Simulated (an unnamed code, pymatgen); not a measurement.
**Diffraction from AgB with strain component yy**

```cif
data_sample
_cell_length_a 3.11022
_cell_length_b 6.22334
_cell_length_c 6.00761
_cell_angle_alpha 90.0000
_cell_angle_beta 90.0000
_cell_angle_gamma 90.0000
_space_group_name_H-M_alt 'Imma'
_space_group_IT_number 74
loop_
_space_group_symop_operation_xyz
  'x,y,z'
  '-x,-y,-z'
  '-x,-y+1/2,z'
  'x,y+1/2,-z'
  'x,-y,-z'
  '-x,y,z'
  '-x,y+1/2,-z'
  'x,-y+1/2,z'
  'x+1/2,y+1/2,z+1/2'
  '-x+1/2,-y+1/2,-z+1/2'
  '-x+1/2,-y,z+1/2'
  'x+1/2,y,-z+1/2'
  'x+1/2,-y+1/2,-z+1/2'
  '-x+1/2,y+1/2,z+1/2'
  '-x+1/2,y,-z+1/2'
  'x+1/2,-y,z+1/2'
loop_
_atom_site_label
_atom_site_type_symbol
_atom_site_fract_x
_atom_site_fract_y
_atom_site_fract_z
_atom_site_occupancy
  Ag1 Ag 0.500000 0.500000 0.500000 1
  B1 B 0.000000 0.750000 0.71625 1
```

A made-up structure: cell and coordinates come from a PBE relaxation of a made-up starting structure.

Calculated pattern (pymatgen): kinematic powder X-ray diffraction, neutral independent atoms without anomalous dispersion, Lorentz-polarisation factor of an unpolarised beam without monochromator, isotropic B of 0.28 Å² (Ag) and 0.69 Å² (B).

Radiation: X-rays of λ = 0.4959 Å; lines of intensity 1 or more. The frame has x along a, y in the ab plane and z along c*. The series: strain component yy, fractional coordinates held.

Lines within 0.002° are merged and each list is scaled to its strongest, cut at its first lines and, in the strained lists, at 1. Unstrained pattern:

| 2θ (°) | d (Å) | I | hkl |
| --- | --- | --- | --- |
| 6.577 | 4.3223 | 2.3 | 011 |
| 9.141 | 3.1117 | 59.6 | 020 |
| 9.470 | 3.0038 | 55.5 | 002 |
| 10.301 | 2.7620 | 100.0 | 101 |
| 13.176 | 2.1611 | 59.2 | 022 |
| 13.788 | 2.0656 | 95.1 | 121 |
| 16.937 | 1.6837 | 26.7 | 103 |
| 18.340 | 1.5558 | 10.8 | 040 |
| 18.349 | 1.5551 | 10.8 | 200 |
| 19.005 | 1.5019 | 9.3 | 004 |
| 19.278 | 1.4808 | 30.8 | 123 |
| 20.535 | 1.3911 | 11.9 | 220 |
| 20.679 | 1.3815 | 11.8 | 042 |
| 20.686 | 1.3810 | 11.8 | 202 |
| 21.079 | 1.3556 | 24.0 | 141 |
| 21.126 | 1.3526 | 11.3 | 024 |
| 22.657 | 1.2623 | 21.4 | 222 |

Strain -0.003: cell a = 3.1102 Å, b = 6.2047 Å, c = 6.0076 Å, α = 90.00°, β = 90.00°, γ = 90.00°; space group Imma.

| 2θ (°) | I | hkl |
| --- | --- | --- |
| 6.587 | 2.3 | 011 |
| 9.168 | 59.2 | 020 |
| 9.470 | 55.5 | 002 |
| 10.301 | 100.0 | 101 |
| 13.195 | 58.9 | 022 |
| 13.807 | 94.7 | 121 |
| 16.937 | 26.7 | 103 |
| 18.349 | 10.8 | 200 |
| 18.396 | 10.7 | 040 |
| 19.005 | 9.3 | 004 |
| 19.291 | 30.7 | 123 |
| 20.548 | 11.9 | 220 |
| 20.686 | 11.8 | 202 |
| 20.728 | 11.7 | 042 |
| 21.128 | 23.9 | 141 |
| 21.138 | 11.3 | 024 |
| 22.668 | 21.4 | 222 |

Strain -0.008: cell a = 3.1102 Å, b = 6.1736 Å, c = 6.0076 Å, α = 90.00°, β = 90.00°, γ = 90.00°; space group Imma.

| 2θ (°) | I | hkl |
| --- | --- | --- |
| 6.603 | 2.3 | 011 |
| 9.215 | 58.4 | 020 |
| 9.470 | 55.5 | 002 |
| 10.301 | 100.0 | 101 |
| 13.228 | 58.5 | 022 |
| 13.838 | 94.1 | 121 |
| 16.937 | 26.7 | 103 |
| 18.349 | 10.8 | 200 |
| 18.490 | 10.6 | 040 |
| 19.005 | 9.3 | 004 |
| 19.314 | 30.6 | 123 |
| 20.569 | 11.9 | 220 |
| 20.686 | 11.8 | 202 |
| 20.812 | 11.6 | 042 |
| 21.158 | 11.3 | 024 |
| 21.210 | 23.6 | 141 |
| 22.687 | 21.3 | 222 |

Strain -0.015: cell a = 3.1102 Å, b = 6.1300 Å, c = 6.0076 Å, α = 90.00°, β = 90.00°, γ = 90.00°; space group Imma.

```tsv
2θ (°)	I	hkl
6.626	2.2	011
9.280	57.4	020
9.470	55.5	002
10.301	100.0	101
13.274	57.9	022
13.882	93.2	121
16.937	26.7	103
18.349	10.8	200
18.622	10.3	040
19.005	9.3	004
19.345	30.4	123
20.599	11.8	220
20.686	11.8	202
20.930	11.3	042
21.188	11.2	024
21.326	23.1	141
22.715	21.2	222
```

At strain -0.015, 101 at 10.301° hardly moves; 121 at 13.788° moves to 13.882°; 020 at 9.141° moves to 9.280°; 022 at 13.176° moves to 13.274°. The space group is kept, so lines move without splitting. A line shifts by Δ(2θ) = −2 tan θ Δd/d, more at high angle for equal Δd/d.

Wall times in the study that this comes from, which may hold more runs than are used here (AgB), all on 4 threads of Intel Xeon Platinum 8375C at 2.90GHz (Ice Lake), shared host:

| program | run | level | atoms | k-mesh | cutoff | runs | wall time |
| --- | --- | --- | --- | --- | --- | --- | --- |
| pymatgen | X-ray powder pattern | – | – | – | – | 4 | 1.2 to 1.3 s each |
| unnamed code | cell relaxation | PBE | 8 | 4×9×6 | 420 eV | 1 | 54 s |

[Logs are printed without paths, hosts, clocks, repeated set-up lines and the standing remarks that a program may print on its own settings, such as how far it seeks lower states.]

[A formula made up here can match a known compound.]
